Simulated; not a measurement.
**Ti2CO2 (MXene monolayer): the gap up the ladder of methods**

Aim: the gap of Ti2CO2 (MXene monolayer) at several levels of theory on one structure, with the time that each takes.

Main program and level: unnamed code; density functionals, hybrids and G0W0, plane waves, PAW.

**1. Set-up**

The cell holds 5 atoms: 1 C, 2 Ti and 2 O. Its edges and angles: a = 3.010 Å, b = 3.010 Å, c = 32.100 Å, α = 90.0°, β = 90.0°, γ = 120.0°. It derives from C1O2Ti2. Vacuum lies along c.

The structure was relaxed with PBE-D3(BJ). At the settings of the band run the largest force is still 0.10 eV/Å. The runs that relaxed it are not among those shown. The Coulomb interaction is cut off across the vacuum.

**2. PBE on the 9×9×1 mesh**

Levels along a band path, at the cheap level, show where the edges lie and whether the meshes to come will hold them.

This step: DFT, PBE, plane waves, PAW; PAW set soft_1.

The input, input.yaml:

```yaml
crystal:
  lattice:
    - [3.0102786334, 0.0, 0.0]
    - [-1.5051393167, 2.606977769, 0.0]
    - [0.0, 0.0, 32.1]
  atoms:
    - { symbol: C, position: [0.0, 0.0, 0.5] }
    - { symbol: Ti, position: [0.3333333333, 0.6666666667, 0.5405404827] }
    - { symbol: Ti, position: [0.6666666667, 0.3333333333, 0.4594595173] }
    - { symbol: O, position: [0.6666666667, 0.3333333333, 0.5690138949] }
    - { symbol: O, position: [0.3333333333, 0.6666666667, 0.4309861051] }
  periodic: [true, true, false]
kpoints:
  mp_grid: { grid: [9, 9, 1] }
  band_path:
    path:
      - [0, 0, 0]
      - [0.5, 0, 0]
      - [0.3333333333333, 0.3333333333333, 0]
      - [0, 0, 0]
    npoints: 10
hamiltonian:
  xc: pbe
  pseudopotentials: { kind: paw, paw: { folder: soft_1 } }
scf:
  occupations: { method: fermi_dirac, width: 0.02 }
  n_extra_bands: 5
output:
  eigenvalues: true
  forces: true
  stress: true
  write_density: true
  write_potential: true
  elf: true
  volumetric_format: npy
```

On the command line:

```console
dft run input.yaml --threads 3 --pin off --max-ram 92160MiB --backend cuda --events-out ev --progress --plain --runs-dir out --devices 1 --max-vram 13GiB
```

Numbers of over 12 decimals in the logs are rounded to 6 here.

Output:

```text
scf.n_extra_bands = 5 over 20 filled bands (N_el = 40.0): the run solves 25 bands
GPUs: using 1 of 1 available (devices: 1).
Engine: dft, x86_64-unknown-linux-gnu
Pseudopotentials: kind: paw
Pseudopotential: C, paw, valence charge 4, recommended cutoff 420 eV (normal), soft_1/C.paw
Pseudopotential: Ti, paw, valence charge 12, recommended cutoff 420 eV (normal), soft_1/Ti.paw
Pseudopotential: O, paw, valence charge 6, recommended cutoff 420 eV (normal), soft_1/O.paw
Functional definition: PBE
  parameter kappa = 0.804
  parameter beta = 0.066725
  exchange = pbe_x(kappa = kappa, mu = beta*pi^2/3)
  correlation = pbe_c(beta = beta)
device memory: the entry about to start is reckoned to put 2.0 GiB on a device that reports 34.4 GiB free (of which the cap on the GPU budget leaves the run 13.0 GiB)
GPU FFT provider: cuFFT
GPU libraries: cuBLAS 13.8.2, cuFFT 12.4.0, cuSOLVER 12.3.4
Crystal: 5 atoms, lattice volume = 251.912 Å³
Basis set: ecut = 420 eV, 4763 PW (Γ), exchange–correlation on 48×48×432 points (8 copies of the dense FFT grid, shifted against one another)
Bands: 25, of which v1, the nominal top of the filled ones, is band 20 counted from 1 (19 counted from 0)
Symmetry: 12 space group operations
Space group: P-3m1 (ITA 164), of the structure as read, at distance tolerance 6.3e-5 Å
k-points: 12 of 81
Non-local potential: C, projectors of the file, l = 0: 2, l = 1: 2, l = 2: 1
Non-local potential: Ti, projectors of the file, l = 0: 3, l = 1: 2, l = 2: 3, l = 3: 1
Non-local potential: O, projectors of the file, l = 0: 2, l = 1: 2, l = 2: 1
PAW form: soft (Blöchl's): semilocal exchange-correlation on the pseudo side does not see the compensation charge
PAW one-centre angular grid: C, 110 points (default); XC on 64 Gauss nodes
PAW one-centre angular grid: Ti, 590 points (default); XC on 64 Gauss nodes
PAW one-centre angular grid: O, 110 points (default); XC on 64 Gauss nodes
Initial density: superposition of atomic densities (neutral atoms: chi_scale 0, normalization atom)
Initial wavefunctions: pseudopotential atomic-orbital guess
GPU buffer pool allocated for 124416 grid points (all kernels)
GPU transforms: local potential and band sums: pruned to the plane-wave sphere, on 24×24×216
Functional: x = pbe(κ = 0.804, μ = 0.219515), c = pbe(β = 0.066725)
SCF iter   1: F=—  HF=-6397.643083 eV  |F-HF|=—  |Δ(HF+E_count)|=         —  Δρ=1.02e-1  dr2=3.10e1  ethr=3.10e-3  ⟨swp⟩=11.3  Hψ=2144  notcnv=0
preconditioner: auto → Resta (q_TF=auto, 2.008 Å⁻¹)  ε∞=2.0  [insulator: Δε(μ)=2.846 eV  Ē_g=11.225 eV  σ=0.020 eV  W_gap=1.00  n_scr=20 (ndim 8)  ℏωp=11.5 eV  f_vac=0.753  D(μ)=0.00/eV (n_scr^D=0)  ε∞_Penn≈2.0  vacuum switching on, ρ_ref=9.1e-3 e/Å³]
SCF iter   2: F=—  HF=-6394.855566 eV  |F-HF|=—  |Δ(HF+E_count)|=    2.79e0  Δρ=1.17e-1  dr2=3.74e1  ethr=3.10e-3  ⟨swp⟩=5.9  Hψ=1114  notcnv=0  defer=12
preconditioner: auto → LDOS  [insulator: Δε(μ)=0.057 eV  Ē_g=7.229 eV  σ=0.020 eV  W_gap=0.59  n_scr=20 (ndim 8)  ℏωp=11.5 eV  f_vac=0.760  D(μ)=2.33/eV (n_scr^D=12)  ε∞_Penn≈3.5  β→1.0]
SCF iter   3: F=—  HF=-6390.663181 eV  |F-HF|=—  |Δ(HF+E_count)|=    4.19e0  Δρ=2.10e-2  dr2=1.29e0  ethr=3.10e-3  ⟨swp⟩=5.1  Hψ=956  notcnv=0
SCF iter   4: F=—  HF=-6390.421088 eV  |F-HF|=—  |Δ(HF+E_count)|=   2.42e-1  Δρ=5.69e-3  dr2=9.78e-2  ethr=3.10e-3  ⟨swp⟩=2.9  Hψ=570  notcnv=0
SCF iter   5: F=—  HF=-6390.433881 eV  |F-HF|=—  |Δ(HF+E_count)|=   1.28e-2  Δρ=4.69e-3  dr2=7.53e-2  ethr=2.45e-4  ⟨swp⟩=4.3  Hψ=858  notcnv=0
SCF iter   6: F=—  HF=-6390.422346 eV  |F-HF|=—  |Δ(HF+E_count)|=   1.15e-2  Δρ=2.82e-3  dr2=2.15e-2  ethr=1.88e-4  ⟨swp⟩=2.9  Hψ=531  notcnv=0
SCF iter   7: F=—  HF=-6390.418492 eV  |F-HF|=—  |Δ(HF+E_count)|=   3.85e-3  Δρ=5.21e-4  dr2=1.02e-3  ethr=5.39e-5  ⟨swp⟩=4.1  Hψ=719  notcnv=0
SCF iter   8: F=—  HF=-6390.418350 eV  |F-HF|=—  |Δ(HF+E_count)|=   1.43e-4  Δρ=2.31e-4  dr2=1.49e-4  ethr=2.55e-6  ⟨swp⟩=3.3  Hψ=614  notcnv=0
SCF iter   9: F=—  HF=-6390.418053 eV  |F-HF|=—  |Δ(HF+E_count)|=   2.97e-4  Δρ=5.22e-5  dr2=9.24e-6  ethr=3.73e-7  ⟨swp⟩=3.2  Hψ=639  notcnv=0
SCF iter  10: F=—  HF=-6390.418441 eV  |F-HF|=—  |Δ(HF+E_count)|=   3.88e-4  Δρ=1.76e-5  dr2=6.99e-7  ethr=2.31e-8  ⟨swp⟩=3.4  Hψ=645  notcnv=0
SCF iter  11: F=-6390.418441 eV  HF=-6390.418441 eV  |F-HF|=1.09e-8  |Δ(HF+E_count)|=   1.55e-7  Δρ=2.99e-6  dr2=2.00e-8  ethr=2.50e-10  ⟨swp⟩=19.0  Hψ=3882  notcnv=0
SCF 1 converged in 11 iterations: F = -6390.418441 eV  dr2 = 2.00e-8
[...]
device memory: the entry about to start is reckoned to put 2.2 GiB on a device that reports 37.8 GiB free (of which the cap on the GPU budget leaves the run 13.0 GiB)
NSCF: frozen V_eff on 31 k-points, pencils in batches of 32, up to order 112
WARN: The output density's exchange-correlation potential varies sharply where the density is thin. Do not read a vacuum level from v_tot or v_xc, or from such a field of the output density. On a cell that repeats whose density bears no net charge and no dipole along the vacuum's axis use v_es (v_loc + v_h of the components); under efield.dipole_correction with no amplitude use v_es + v_field, which holds any externa [...]
SCF converged after 11 iterations
Free energy (F): -6390.418441 eV
Harris-Foulkes:  -6390.418441 eV  (|F-HF|=1.09e-8)
Internal energy: -6390.418430 eV  (E = F + TS)
E sigma→0 (E₀):  -6390.418435 eV
Entropy (-TS):   -0.000010 eV (-0.002 meV/atom)
Fermi energy:    -5.684760 eV
--- Per-component energies (eV) ---
  E_band       = -1036.438583
  E_kinetic    = 982.900331
  E_local      = -115667.114060  (includes V_loc(G=0)·N_el)
  E_nonlocal   = 244.545277
  E_hartree    = 57186.787454
  E_xc         = -424.967483
  E_vxc        = -534.898475  (∫ρ·V_xc dr)
  E_paw        = -2505.615797  (= ΣΔE_a)
  E_vpaw       = -435.465999  (= ΣTr[D̂ρ^β])
  E_aug_tail   = 0.001439  (compensation charges beyond the density's cutoff)
  E_ewald      = 53793.044409
  E_smearing   = -0.000010  (= −TS)
  E_closure    = -0.000000  (closes the sum)
  Σ components = -6390.418441   (vs F -6390.418441, Δ=0.00e0)
--- Forces (eV/Å), atoms counted from 1 ---
  atom   1  C     -0.00000000    -0.00000000     0.00000000
  atom   2  Ti     0.00000000    -0.00000000     0.10205408
  atom   3  Ti     0.00000000     0.00000000    -0.10205408
  atom   4  O     -0.00000000    -0.00000000     0.04984584
  atom   5  O      0.00000000     0.00000000    -0.04984584
  max |Σ_I F_I| component: 8.33e-17 eV/Å
--- 2D stress c σ (N/m, compression-positive) ---
        2.536971       0.000000       0.000000
        0.000000       2.536971       0.000000
        0.000000       0.000000       0.000000
  P = ½ c Tr σ = 2.5370 N/m
--- Band table (eV; the first three rows and the last of 12) ---
  k-point 0: bands = [... 16 lower, -10.3483, -6.9724, -5.8337, -5.8337, -5.1737, -5.1737, -4.3454, -4.3454, ... 1 higher]
  k-point 1: bands = [... 16 lower, -10.0581, -6.9805, -6.7970, -6.5100, -5.0259, -4.5780, -4.3487, -4.2139, ... 1 higher]
  k-point 2: bands = [... 16 lower, -9.7347, -8.4593, -7.1563, -7.0767, -5.2124, -4.4009, -4.0479, -3.5434, ... 1 higher]
  k-point 11: bands = [... 16 lower, -9.9218, -9.0071, -8.7019, -8.7019, -4.6455, -4.2169, -4.2169, -3.3944, ... 1 higher]
```

Elapsed: 13 s, on 1 × NVIDIA H100 80GB HBM3 (shared by 6 runs) with 3 threads of AMD EPYC 7R13 (Zen 3), shared host; peak memory 0.99 GiB; 7.2 s of CPU time.

Numbers from this step:

```yaml
filled_bands: 20
gap: 0.3037 eV
valence_top_at: Γ
conduction_bottom_at: M
least_direct_gap: 0.6600 eV
cell_height: 32.10 Å
thickness_between_outer_atoms: 4.431 Å
ionisation_potential_top_face: 5.834 eV
electron_affinity_top_face: 5.530 eV
```

The gap is indirect, with the least direct gap 0.36 eV higher.

**3. PBE+SOC on the 9×9×1 mesh**

Spin-orbit coupling can split or shift the edges; a non-collinear run measures by how much.

This step: DFT, PBE with spin-orbit coupling, plane waves, PAW; PAW set soft_1.

input.yaml: that of step 2 with these lines changed.

```diff
@@ -15,14 +15,13 @@
   band_path:
-    path:
-      - [0, 0, 0]
-      - [0.5, 0, 0]
-      - [0.3333333333333, 0.3333333333333, 0]
-      - [0, 0, 0]
-    npoints: 10
+    path: [[0.0, 0.0, 0.0], [0.5, 0.0, 0.0], [0.3333333333, 0.3333333333, 0.0]]
+    npoints: 1
 hamiltonian:
   xc: pbe
-  pseudopotentials: { kind: paw, paw: { folder: soft_1 } }
+  pseudopotentials: { kind: paw_fr, paw: { folder: soft_1 } }
 scf:
   occupations: { method: fermi_dirac, width: 0.02 }
-  n_extra_bands: 5
+  n_extra_bands: 10
+magnetization:
+  noncollinear: true
+  spin_orbit: true
 output:
@@ -31,5 +30 @@
   stress: true
-  write_density: true
-  write_potential: true
-  elf: true
-  volumetric_format: npy
```

Output:

```text
[...]
GPUs: using 1 of 1 available (devices: 1).
[...]
non-collinear run that drives no moment, with spin-orbit: no starting moment large enough to seed its density (crystal.atoms[].spin), no starting occupations that ask for one, no magnetisation constraint and no magnetic field, so the semilocal B_xc is pinned to zero
[...]
GPU FFT provider: cuFFT
GPU libraries: cuBLAS 13.8.2, cuFFT 12.4.0, cuSOLVER 12.3.4
Crystal: 5 atoms, lattice volume = 251.912 Å³
Basis set: ecut = 420 eV, 4763 PW (Γ), exchange–correlation on 48×48×432 points (8 copies of the dense FFT grid, shifted against one another)
Bands: 50, of which v1, the nominal top of the filled ones, is band 40 counted from 1 (39 counted from 0)
Symmetry: 12 space group operations + 12 with time reversal
[...]
k-points: 12 of 81
[...]
atom   1  C      0.00000000    -0.00000000     0.00000000
  atom   2  Ti     0.00000000    -0.00000000     0.10200948
  atom   3  Ti    -0.00000000     0.00000000    -0.10200948
  atom   4  O     -0.00000000    -0.00000000     0.04988102
  atom   5  O     -0.00000000     0.00000000    -0.04988102
  max |Σ_I F_I| component: 1.39e-17 eV/Å
--- 2D stress c σ (N/m, compression-positive) ---
        2.535861       0.000000       0.000000
        0.000000       2.535861       0.000000
        0.000000       0.000000       0.000000
  P = ½ c Tr σ = 2.5359 N/m
--- Band table (eV; the first three rows and the last of 12) ---
  k-point 0: bands = [... 36 lower, -5.8426, -5.8426, -5.8253, -5.8253, -5.1750, -5.1750, -5.1730, -5.1730, ... 6 higher]
  k-point 1: bands = [... 36 lower, -6.7972, -6.7972, -6.5101, -6.5101, -5.0262, -5.0262, -4.5783, -4.5783, ... 6 higher]
  k-point 2: bands = [... 36 lower, -7.1572, -7.1572, -7.0763, -7.0763, -5.2126, -5.2126, -4.4011, -4.4011, ... 6 higher]
  k-point 11: bands = [... 36 lower, -8.7032, -8.7032, -8.7008, -8.7008, -4.6457, -4.6457, -4.2178, -4.2178, ... 6 higher]
[key lines of the parts left out:]
SCF converged after 9 iterations
Magnetization: |M| = 0.0000 μB,  M = (+0.0000, +0.0000, +0.0000) μB
Free energy (F): -6390.561685 eV
Fermi energy:    -5.684078 eV
```

Run time: 8.7 s. Hardware: 1 × NVIDIA H100 80GB HBM3 (shared by 6 runs) with 3 threads; peak memory 1 GiB.

This step gave:

```
gap                             : 0.2951 eV
valence top at                  : Γ
conduction bottom at            : M
least direct gap                : 0.6503 eV
cell height                     : 32.10 Å
thickness between outer atoms   : 4.431 Å
ionisation potential (top face) : 5.825 eV
electron affinity (top face)    : 5.530 eV
```

The gap stands −0.01 eV against PBE.

**4. HSE06 on the 9×9×1 mesh**

The screened hybrid is the usual rung above semilocal functionals: a quarter of exact exchange, cut off beyond a few ångström.

This step: DFT, HSE06, plane waves, PAW; PAW set soft_1.

input.yaml, the sections that differ from step 3:

```yaml
hamiltonian:
  xc: hse06
  pseudopotentials: { kind: paw, paw: { folder: soft_1 } }
scf:
  occupations: { method: fixed }
  n_extra_bands: 5
output:
  eigenvalues: true
# crystal, kpoints: as in step 3
# magnetization: removed
```

Output:

```text
[...]
GPUs: using 1 of 1 available (devices: 1).
[...]
davidson cushion auto → on  (no smearing: the cushion is to keep the highest requested band from converging to the state above it; pin scf.eigensolver.cushion to override)
[...]
GPU FFT provider: cuFFT
GPU libraries: cuBLAS 13.8.2, cuFFT 12.4.0, cuSOLVER 12.3.4
Crystal: 5 atoms, lattice volume = 251.912 Å³
Basis set: ecut = 420 eV, 4763 PW (Γ)
[...]
k-point 0: bands = [... 16 lower, -11.6474, -7.7482, -6.3873, -6.3873, -4.8976, -4.8976, -3.9340, -3.8473, ... 1 higher]
  k-point 1: bands = [... 16 lower, -11.3388, -7.6284, -7.5644, -7.0530, -4.7307, -4.2305, -3.9955, -3.7990, ... 1 higher]
  k-point 2: bands = [... 16 lower, -11.0168, -9.3262, -7.8982, -7.8207, -4.9767, -3.9644, -3.5941, -3.0464, ... 1 higher]
  k-point 11: bands = [... 16 lower, -11.2866, -10.0857, -9.7941, -9.7941, -4.2333, -3.7030, -3.7030, -2.7942, ... 1 higher]
  the weakly bound empty levels are not read free of the cell's end (exact_exchange)
[key lines of the parts left out:]
Free energy (F): -6389.226994 eV
Fermi energy:    -6.387300 eV
```

Wall time 39 s (1 × NVIDIA H100 80GB HBM3 (shared by 6 runs) with 3 threads); peak memory 1.7 GiB.

This step gave:

```yaml
gap: 1.022 eV
valence_top_at: Γ
conduction_bottom_at: M
least_direct_gap: 1.490 eV
ionisation_potential_top_face: 6.387 eV
electron_affinity_top_face: 5.366 eV
```

The gap stands +0.72 eV against PBE.

[end of part 1 of 2]

[Paths, hosts, dates, memory and timing lines, banners, echoed tables and standing remarks are left out of the program output.]

[Logs are printed without paths, hosts, clocks, repeated set-up lines and the standing remarks that a program may print on its own settings, such as how far it seeks lower states.]

[Runs of the session that timed out or met a known fault of the program may be left out.]

[Cells called generated may have been cut or substituted from an entry of the Crystallography Open Database or the Materials Project.]

[Hosts, paths, dates, database ids (printed as entryN), source tags and the programs' standing remarks are cut or masked in the printed files.]
